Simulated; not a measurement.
# Ho (P6_3/mmc): electron–phonon coupling and resistivity, part 2 of 4

Wanted: the electron–phonon coupling λ, α²F(ω) and the phonon-limited resistivity of Ho (P6_3/mmc), on meshes from cheap to dear.

DFT PBE, scalar-relativistic, plane waves, norm-conserving pseudopotentials, 4f of the trivalent lanthanide in the core.

So far. Step 2 (Relaxation): The largest force is now zero by symmetry and the largest stress component 0.027 GPa. Step 3 (Tight relaxation): The largest force is now zero by symmetry and the largest stress component 0.0037 GPa, small enough for phonons. The relaxed cell has a = 3.592, c = 5.561 Å (conventional setting).

## Step 4: Phonons by linear response: q 2×2×2, k 6×6×4

Before any scattering is computed, the phonons show whether the structure is a minimum.

Contents of input.yaml:

```yaml
crystal:
  lattice:
    - [3.5924489717, 0.0, 0.0]
    - [-1.7962244859, 3.1111520713, 0.0]
    - [0.0, 0.0, 5.5614993775]
  atoms:
    - { symbol: Ho, position: [0.3333333333, 0.6666666667, 0.25] }
    - { symbol: Ho, position: [0.6666666667, 0.3333333333, 0.75] }
kpoints:
  mp_grid: { grid: [6, 6, 4] }
hamiltonian:
  xc: pbe
  pseudopotentials:
    kind: nc
    paw: { Ho: "pseudopotentials/pbe/nc/lanthanide_3plus/Ho.nc.paw" }
scf:
  occupations: { method: methfessel_paxton, width: 0.2 }
output:
  eigenvalues: true
phonons:
  method: dfpt
  qmesh: [2, 2, 2]
  temperatures: { t_max: 1000, t_step: 50 }
  qpath:
    path:
      - [[0.0, 0.0, 0.0], [0.5, 0.0, 0.0], [0.33333333, 0.33333333, 0.0], [0.0, 0.0, 0.0], [0.0, 0.0, 0.5], [0.5, 0.0, 0.5], [0.33333333, 0.33333333, 0.5], [0.0, 0.0, 0.5]]
      - [[0.5, 0.0, 0.5], [0.5, 0.0, 0.0]]
      - [[0.33333333, 0.33333333, 0.5], [0.33333333, 0.33333333, 0.0]]
    npoints: 10
```

Command:

```bash
> dft run input.yaml --threads 4 --pin off --max-ram 10240MiB --backend cpu --events-out ev --progress --plain --runs-dir out
```

Numbers of over 12 decimals in the logs are rounded to 6 here.

Log:

```text
[...]
Crystal: 2 atoms, lattice volume = 62.159 Å³
Basis set: ecut = 680.284656 eV, 2489 PW (Γ), exchange–correlation on 64×64×96 points (8 copies of the dense FFT grid, shifted against one another)
Bands: 15, of which v1, the nominal top of the filled ones, is band 11 counted from 1 (10 counted from 0)
Symmetry: 24 space group operations
k-points: 21 of 144
[...]
SCF iter   1: F=—  HF=-2402.807369 eV  |F-HF|=—  |Δ(HF+E_count)|=         —  Δρ=1.29e-2  dr2=1.52e-1  ethr=3.10e-3  ⟨swp⟩=4.8  Hψ=1392  notcnv=0
[...]
SCF iter   8: F=-2402.774242 eV  HF=-2402.774242 eV  |F-HF|=0.00e0  |Δ(HF+E_count)|=  8.69e-11  S|Δr|=    0.00e0  Δρ=1.01e-7  dr2=5.64e-12  ethr=1.00e-12  ⟨swp⟩=7.6  Hψ=2398  notcnv=0
SCF 1 converged in 8 iterations: F = -2402.774242 eV  dr2 = 5.64e-12
NSCF: frozen V_eff on 21 k-points
[...]
DFPT response loops at q = (0, 0, 0) (fractional): preconditioner auto → Kerker (q_TF=auto, 2.295 Å⁻¹) (partly filled bands, converged f_vac=0.000); β = 1.00, the filter's whole step (`scf.mixing.beta` (0.50) is not read by the response loops under this deck's `scf.mixing.preconditioner`; to damp them name `kerker` or `kerker_dos`, under which they read `scf.mixing.beta`, and type it under 1.00, their step now; both keys bind the ground state too); Broyden in place of MSR1
[...]
SCF converged after 8 iterations
Stability not checked: this state was not tested for a lower state beside it, because cold or Methfessel-Paxton smearing, or corrected tetrahedra, fill the levels in a way that the test cannot read (fill_not_monotonic; see scf.lower_state_search)
Free energy (F): -2402.774242 eV
[...]
Internal energy: -2402.766661 eV  (E = F + TS)
E sigma→0 (E₀):  -2402.772346 eV
Entropy (-TS):   -0.007581 eV (-3.790 meV/atom)
Fermi energy:    10.270243 eV
[...]
--- Band table (eV; the first three rows and the last of 21) ---
  k-point 0: bands = [... 7 lower, -13.4104, 4.9283, 8.0327, 11.4292, 12.0841, 12.0841, 12.5756, 12.8188]
  k-point 1: bands = [... 7 lower, -13.4833, 5.3875, 7.6997, 11.0752, 11.8982, 11.8982, 12.1347, 12.4500]
  k-point 2: bands = [... 7 lower, -13.5225, 6.5573, 6.5573, 11.3048, 11.3048, 11.9736, 11.9736, 11.9736]
  k-point 20: bands = [... 7 lower, -13.5307, 9.6430, 9.6430, 9.8073, 9.8073, 10.7318, 10.7318, 13.2947]
--- Phonons (Γ-DFPT): 2 representative perturbations + reference (Σ response iterations 5) ---
  ASR residual: 7.197e-5 → 0.000e0 eV/Å²; symmetrization residual: 1.552e-10 eV/Å²
  ASR residual per site (eV/Å²): 7.20e-5 7.20e-5
  Γ frequencies (cm⁻¹): 0.00 0.00 0.00 63.55 63.55 117.41
--- Phonons (arbitrary-q DFPT): 4 irreducible q on the 2×2×2 mesh ---
  q = [0.0000, 0.0000, 0.0000] (star 1, of the zone-centre solve; hermiticity 3.71e-11, symmetrization 1.86e-11): -0.00 0.00 0.00 63.55 63.55 117.41
  q = [0.0000, 0.0000, -0.5000] (star 1, 2 solved perturbations in 60 linear systems a pass and spin channel, the states on 39 of 144 k-point pairs; hermiticity 4.04e-9, symmetrization 1.25e-7, the responses' own estimated error 8.6e-4 eV/Å²): 48.82 48.82 48.82 48.82 83.71 83.71
  q = [0.0000, -0.5000, 0.0000] (star 3, 3 solved perturbations on 39 of 144 k-point pairs; hermiticity 2.01e-6, symmetrization 1.57e-6, the responses' own estimated error 2.2e-4 eV/Å²): 58.44 68.56 86.60 98.89 102.00 109.78
[...]
sum rule: each row above includes the acoustic sum rule's correction from the zone centre's row sums; it moved no ω² by more than (0.34 cm⁻¹)²
  mesh force constants: q→R imaginary residual 8.67e-18; ASR residual 7.197e-5 → 0.000e0 eV/Å²; symmetrization residual 3.997e-15 eV/Å²
  interpolated dispersion: 93 rows × 6 modes
  density of states and harmonic sums: on the 20×20×12 q-mesh, interpolated from the force constants of a 2×2×2 supercell (no non-analytic term)
  largest difference from the sums on the solved wave vectors: F 9.62e-2 eV, S 1.28e-4 and C_V 3.23e-5 eV/K
  zero-point energy: 0.028527 eV/cell   skipped modes (ω ≤ 0): 3   left out of the sums: 1.04e-4 of the cell's modes: C_V's classical limit lies that fraction below 3 k_B per atom; for a crystal, a wire or a layer, F and S can be off by more, and a phonons.interpolated_qmesh denser along its periods is the remedy for the sampling
```

Wall time 13 s (4 threads of Arm Neoverse V2, shared host); peak memory 0.52 GiB.

This step gave:

| Property | Result |
| --- | --- |
| zero point energy | 0.02853 eV/cell |
| share of imaginary modes in the plain interpolation between solved wavevectors | 0 |
| highest frequency, solved or plainly interpolated | 117.4 cm⁻¹ |
| Debye temperature (second moment) | 147 K |

Solved on the 2×2×2 mesh alone; all other wavevectors are interpolated. Phonon branches along the path, in cm⁻¹:

```
    point  branch 1  branch 2  branch 3  branch 4  branch 5  branch 6
        Γ         0         0         0        64        64       117
  halfway        41        43        58        85        86       116
        M        58        69        87        99       102       110
  halfway        69        76        90        96       102       105
        K        82        92        92        92        92       101
  halfway        50        51        63        89        90       114
        Γ         0         0         0        64        64       117
  halfway        28        28        46        60        60       109
        A        49        49        49        49        84        84
  halfway        62        62        63        63        87        87
        L        65        65        74        74        95        95
  halfway        63        63        79        79        95        95
        H        62        62        83        83        94        94
  halfway        62        62        68        68        88        88
        A        49        49        49        49        84        84
jump to L        65        65        74        74        95        95
  halfway        61        63        80        93        97       103
        M        58        69        87        99       102       110
jump to H        62        62        83        83        94        94
  halfway        75        75        80        95        96        96
        K        82        92        92        92        92       101
```

The phonon branches as a text plot (rows in cm⁻¹):

```
    115 |******          *******
    110 |      ***      *       *                           *
    105 |         **   *                                   *
    100 |      *********         *                       ****  **
     95 |     **  **  ***                ********       ***  ****
     90 |    *    *****  *        *    **        **           * *
     86 |       **  * **  *        ****            ***** * *** *
     81 |   *  *   **** * *                  ****         *  ****
     76 |  *  *   *    *   *      *       ***    *      **
     71 | **    ** *    *   *           **        *     *   * *
     66 |**  *    *     *    *         *****       *    ** * *
     61 |      * *       *    ****    *     *********   ****
     56 |     ***                *   *               *      *
     51 |    **          **       ***                 **
     46 |   **                  * *
     42 |                 **
     37 |  **                    *
     32 |                  *
     27 |  *                *   *
     22 | *                 *
     17 | *                    *
     12 |*                   * *
      7 |*
      2 |                     *
         Γ      M    K        Γ   A       L    H       A|L M|H  K
```

Lowest modes at the softest wavevector of the mesh. Modes at q = (0.000, 0.000, 0.500):

```
mode  frequency (cm⁻¹)
   1              48.8
   2              48.8
   3              48.8
   4              48.8
   5              83.7
   6              83.7
```

Displacements in mode 4 (48.8 cm⁻¹), the largest set to 1, in the home cell (x, y, z of the real part, then of the imaginary part):
```
Ho1  0.00  0.00  0.00  0.00  0.03  0.00
Ho2 -1.00 -0.16  0.00  0.00  0.00  0.00
```

Displacements in mode 5 (83.7 cm⁻¹), the largest set to 1, in the home cell:
```
Ho1  0.00  0.00 -0.13
Ho2  0.00  0.00 -1.00
```

Among the solved wavevectors the lowest mode, translations apart, is 48.8 cm⁻¹, so these are real on this k mesh.

## Step 5: Coupling and resistivity: q 2×2×2, k 6×6×4, scattering 8×8×8

A first run on coarse meshes.

input.yaml: that of step 4 with these lines changed.

```diff
@@ -29 +29,6 @@
     npoints: 10
+  electrical_resistivity:
+    mesh: [8, 8, 8]
+    temperatures: [20.0, 50.0, 80.0, 100.0, 150.0, 200.0, 273.0, 300.0, 400.0, 500.0, 600.0, 800.0]
+  superconductivity: { mesh: [8, 8, 8], eliashberg_equations: false }
+  electron_occupations: "off"
```

Log:

```text
[...]
Crystal: 2 atoms, lattice volume = 62.159 Å³
Basis set: ecut = 680.284656 eV, 2489 PW (Γ), exchange–correlation on 64×64×96 points (8 copies of the dense FFT grid, shifted against one another)
Bands: 15, of which v1, the nominal top of the filled ones, is band 11 counted from 1 (10 counted from 0)
Symmetry: 24 space group operations
k-points: 21 of 144
[...]
SCF iter   1: F=—  HF=-2402.807369 eV  |F-HF|=—  |Δ(HF+E_count)|=         —  Δρ=1.29e-2  dr2=1.52e-1  ethr=3.10e-3  ⟨swp⟩=4.8  Hψ=1392  notcnv=0
[...]
SCF iter   8: F=-2402.774242 eV  HF=-2402.774242 eV  |F-HF|=0.00e0  |Δ(HF+E_count)|=  8.69e-11  S|Δr|=    0.00e0  Δρ=1.01e-7  dr2=5.64e-12  ethr=1.00e-12  ⟨swp⟩=7.6  Hψ=2398  notcnv=0
SCF 1 converged in 8 iterations: F = -2402.774242 eV  dr2 = 5.64e-12
[...]
SCF iter   1: F=—  HF=-2402.807369 eV  |F-HF|=—  |Δ(HF+E_count)|=         —  Δρ=1.29e-2  dr2=1.52e-1  ethr=3.10e-3  ⟨swp⟩=4.8  Hψ=1392  notcnv=0
[...]
SCF iter   8: F=-2402.774242 eV  HF=-2402.774242 eV  |F-HF|=0.00e0  |Δ(HF+E_count)|=  8.69e-11  S|Δr|=    0.00e0  Δρ=1.00e-7  dr2=5.63e-12  ethr=1.00e-12  ⟨swp⟩=2.8  Hψ=1276  notcnv=0
SCF 2 converged in 8 iterations: F = -2402.774242 eV  dr2 = 5.63e-12
[...]
SCF converged after 8 iterations
[...]
Free energy (F): -2402.774242 eV
[...]
Internal energy: -2402.766661 eV  (E = F + TS)
E sigma→0 (E₀):  -2402.772346 eV
Entropy (-TS):   -0.007581 eV (-3.790 meV/atom)
Fermi energy:    10.270243 eV
[...]
--- Band table (eV; the first three rows and the last of 21) ---
  k-point 0: bands = [... 7 lower, -13.4104, 4.9283, 8.0327, 11.4292, 12.0841, 12.0841, 12.5756, 12.8188]
  k-point 1: bands = [... 7 lower, -13.4833, 5.3875, 7.6997, 11.0752, 11.8982, 11.8982, 12.1347, 12.4500]
  k-point 2: bands = [... 7 lower, -13.5225, 6.5573, 6.5573, 11.3048, 11.3048, 11.9736, 11.9736, 11.9736]
  k-point 20: bands = [... 7 lower, -13.5307, 9.6430, 9.6430, 9.8073, 9.8073, 10.7318, 10.7318, 13.2947]
[...]
ASR residual: 2.676e-5 → 0.000e0 eV/Å²; symmetrization residual: 1.552e-10 eV/Å²
  ASR residual per site (eV/Å²): 2.68e-5 2.68e-5
  Γ frequencies (cm⁻¹): 0.00 0.00 0.00 63.55 63.55 117.41
--- Phonons (arbitrary-q DFPT): 4 irreducible q on the 2×2×2 mesh ---
[...]
interpolated dispersion: 93 rows × 6 modes
[...]
--- Electrical resistivity: potentials and phonons of a 2×2×2 supercell ---
  scattering by harmonic phonons alone, with no dipole-dipole term; scattering by other electrons, impurities, surfaces and spin disorder is left out, and so is spin–orbit coupling
  the resistivity is that of a variational response, whose dependence on the energy is improved iteratively
  at the Fermi level of each mesh (of a tensor a third of its trace):
           mesh   spin    states/(eV spin)  plasma energy (eV)         λ      λ_tr    ħω_log (meV)
          8×8×8                     1.7236              4.1606    0.6372    0.6921           8.823
          4×4×4                     2.0376              4.0015    0.7244    0.8323           8.995
  resistivity on the deck's mesh, µΩ·cm:
     T (K)       trace/3  mesh converged            xx            yy            zz    lowest order   relaxation time
     20.00     3.6166e-1              no     4.2158e-1     4.2158e-1     2.4183e-1       5.7737e-1         3.8053e-1
     50.00      5.3817e0              no      6.2164e0      6.2164e0      3.7123e0        5.8864e0          5.1741e0
     80.00      1.1348e1              no      1.3112e1      1.3112e1      7.8183e0        1.1790e1          1.0806e1
    100.00      1.5112e1              no      1.7466e1      1.7466e1      1.0406e1        1.5586e1          1.4372e1
    150.00      2.4158e1              no      2.7938e1      2.7938e1      1.6600e1        2.4811e1          2.2948e1
    200.00      3.3035e1              no      3.8242e1      3.8242e1      2.2622e1        3.3914e1          3.1368e1
    273.00      4.6017e1              no      5.3382e1      5.3382e1      3.1285e1        4.7266e1          4.3692e1
    300.00      5.0853e1              no      5.9047e1      5.9047e1      3.4466e1        5.2251e1          4.8286e1
    400.00      6.8979e1              no      8.0386e1      8.0386e1      4.6165e1        7.1008e1          6.5520e1
    500.00      8.7445e1              no      1.0227e2      1.0227e2      5.7788e1        9.0243e1          8.3090e1
    600.00      1.0617e2              no      1.2456e2      1.2456e2      6.9388e1        1.0992e2          1.0091e2
    800.00      1.4400e2              no      1.6965e2      1.6965e2      9.2701e1        1.5029e2          1.3687e2
  mean free path at 20 K (of a tensor a third of its trace): 387 nm by what each carries, 305 by the Fermi surface alone
  Hall coefficient in a weak field at 20 K (a third of the trace): -1.195e-10 m³/C (how far it moves between the two finest meshes is not known); by each state's relaxation time: -1.350e-10 m³/C; by a constant relaxation time: -8.253e-11 m³/C
[...]
the resistivity times a path that all electrons share, by the Fermi surface of the deck's mesh alone (a third of the trace): 1.106e-15 Ω·m²
  not converged in the mesh (λ; λ_tr; the resistivity at 20 K by 58.18 %; the resistivity at 50 K by 77.97 %; the resistivity at 80 K by 80.56 %; the resistivity at 100 K by 81.28 %; the resistivity at 150 K by 82.31 %; the resistivity at 200 K by 82.69 %; the resistivity at 273 K by 81.81 %; the resistivity at 300 K by 81.18 %; the resistivity at 400 K by 76.58 %; the resistivity at 500 K by 71.21 %; the resistivity [...]
  vibrations of 8 cells: unjudged by the run; compare a larger repeat
  the changes of the potential over all sites missed a rigid shift's by 0.00 % (the site terms' by 0.00 %)
  between the force constants' wavevectors the phonons are obtained by Fourier interpolation alone: phonons.electron_occupations is off
--- Superconductivity: potentials and phonons of a 2×2×2 supercell ---
  pairing by harmonic phonons, in the closed forms alone; spin fluctuations are left out, and so is spin–orbit coupling
           mesh         λ    ħω_log (meV)  μ* declared at (meV)
          8×8×8    0.6372           8.823                9.422
          4×4×4    0.7244           8.995                9.549
  λ by the species' shares of the modes' patterns: Ho 0.6372
  transition temperature on the deck's mesh (K), isotropic and anisotropic, restricted to the Fermi surface (FSR) and over the full bandwidth (FBW), and the last with the density of states resolved in a narrower window:
        μ*   McMillan   Allen–Dynes      iso. FSR      iso. FBW    aniso. FSR    aniso. FBW  narrow window
      0.08      3.343         3.450             -             -             -             -              -
      0.10      2.788         2.869             -             -             -             -              -
      0.12      2.275         2.336             -             -             -             -              -
      0.13      2.036         2.089             -             -             -             -              -
      0.14      1.810         1.855             -             -             -             -              -
      0.16      1.396         1.428             -             -             -             -              -
      0.20      0.736         0.750             -             -             -             -              -
  not judged without the Eliashberg equations: between neighbouring meshes, the two finest first, λ moves by 13.68 %
  vibrations of 8 cells: unjudged by the run; compare a larger repeat
[...]
```

Run time: 39 s. Hardware: 4 threads; peak memory 0.97 GiB.

This step gave:

| Quantity | Value |
| --- | --- |
| resistivity at 300 K | 50.85 μΩ cm, mean of the axes |
| coupling constant λ | 0.6372 |
| density of states at the Fermi level | 1.724 states/eV a spin and cell |
| log mean phonon energy ħω_log | 8.823 meV |
| transport coupling constant λ_tr | 0.6928, 0.6928, 0.6908 (xx, yy, zz) |
| Drude plasma energy | 3.769, 3.769, 4.849 eV (xx, yy, zz) |
| resistivity times mean free path | 13, 13, 7.183 × 10⁻¹⁶ Ω m² (xx, yy, zz) |
| second-moment phonon energy ħω₂ | 9.422 meV |
| coupling λ by branch | 0.135, 0.127, 0.112, 0.0978, 0.0906, 0.0759 (branches by rank of frequency) |

Some points of the scattering mesh along the symmetry lines, up to three branches each (those of largest λ), at most 39 rows; the frequencies are those of the scattering step, which can differ from the solved and plainly interpolated ones; single rows converge slowly. Mode couplings:

```
   q1     q2     q3  branch  ħω (meV)     λ_q  half width (meV)
0.375      0      0       1      6.69  0.0956            0.0232
0.375      0      0       3       9.7  0.0946            0.0482
0.375      0      0       4     11.91    0.16             0.123
 0.25   0.25      0       3     10.29   0.113            0.0647
 0.25   0.25      0       4        12   0.133             0.104
 0.25   0.25      0       5      12.3   0.126             0.104
    0      0  0.375       3      6.91  0.0652            0.0168
    0      0  0.375       5      8.18  0.0861            0.0312
    0      0  0.375       6     12.17  0.0722            0.0579
 0.25      0    0.5       1      7.69   0.122            0.0392
 0.25      0    0.5       2      7.69   0.122            0.0392
 0.25      0    0.5       3      7.76    0.09            0.0293
0.375   0.25    0.5       1       7.7   0.219            0.0703
0.375   0.25    0.5       2       7.7   0.219            0.0703
0.375   0.25    0.5       3     10.15   0.105            0.0586
0.125  0.125    0.5       1      7.31   0.106            0.0307
0.125  0.125    0.5       2      7.31   0.106            0.0307
0.125  0.125    0.5       3      7.61  0.0977            0.0307
  0.5      0  0.375       1      7.63   0.238            0.0752
  0.5      0  0.375       3      8.98   0.143            0.0625
  0.5      0  0.375       6     12.13   0.159             0.127
  0.5      0      0       1      7.25  0.0709            0.0202
  0.5      0      0       3     10.74   0.156            0.0975
  0.5      0      0       4     12.26  0.0678            0.0552
```

By its own test the run is not converged in the mesh. λ = 0.637 and 50.9 μΩ cm at 300 K. The run's own test puts 81 % between its two finest meshes on the component of the resistivity at 300 K that moves most, so it is not converged. By the run's own test λ moves by 14 % between its two finest scattering meshes.

(Part 2 of 4 ends here.)

[Logs are printed without paths, hosts, clocks, repeated set-up lines and the standing remarks that a program may print on its own settings, such as how far it seeks lower states.]

[Hosts, paths, dates, database ids (printed as entryN), source tags and the programs' standing remarks are cut or masked in the printed files.]
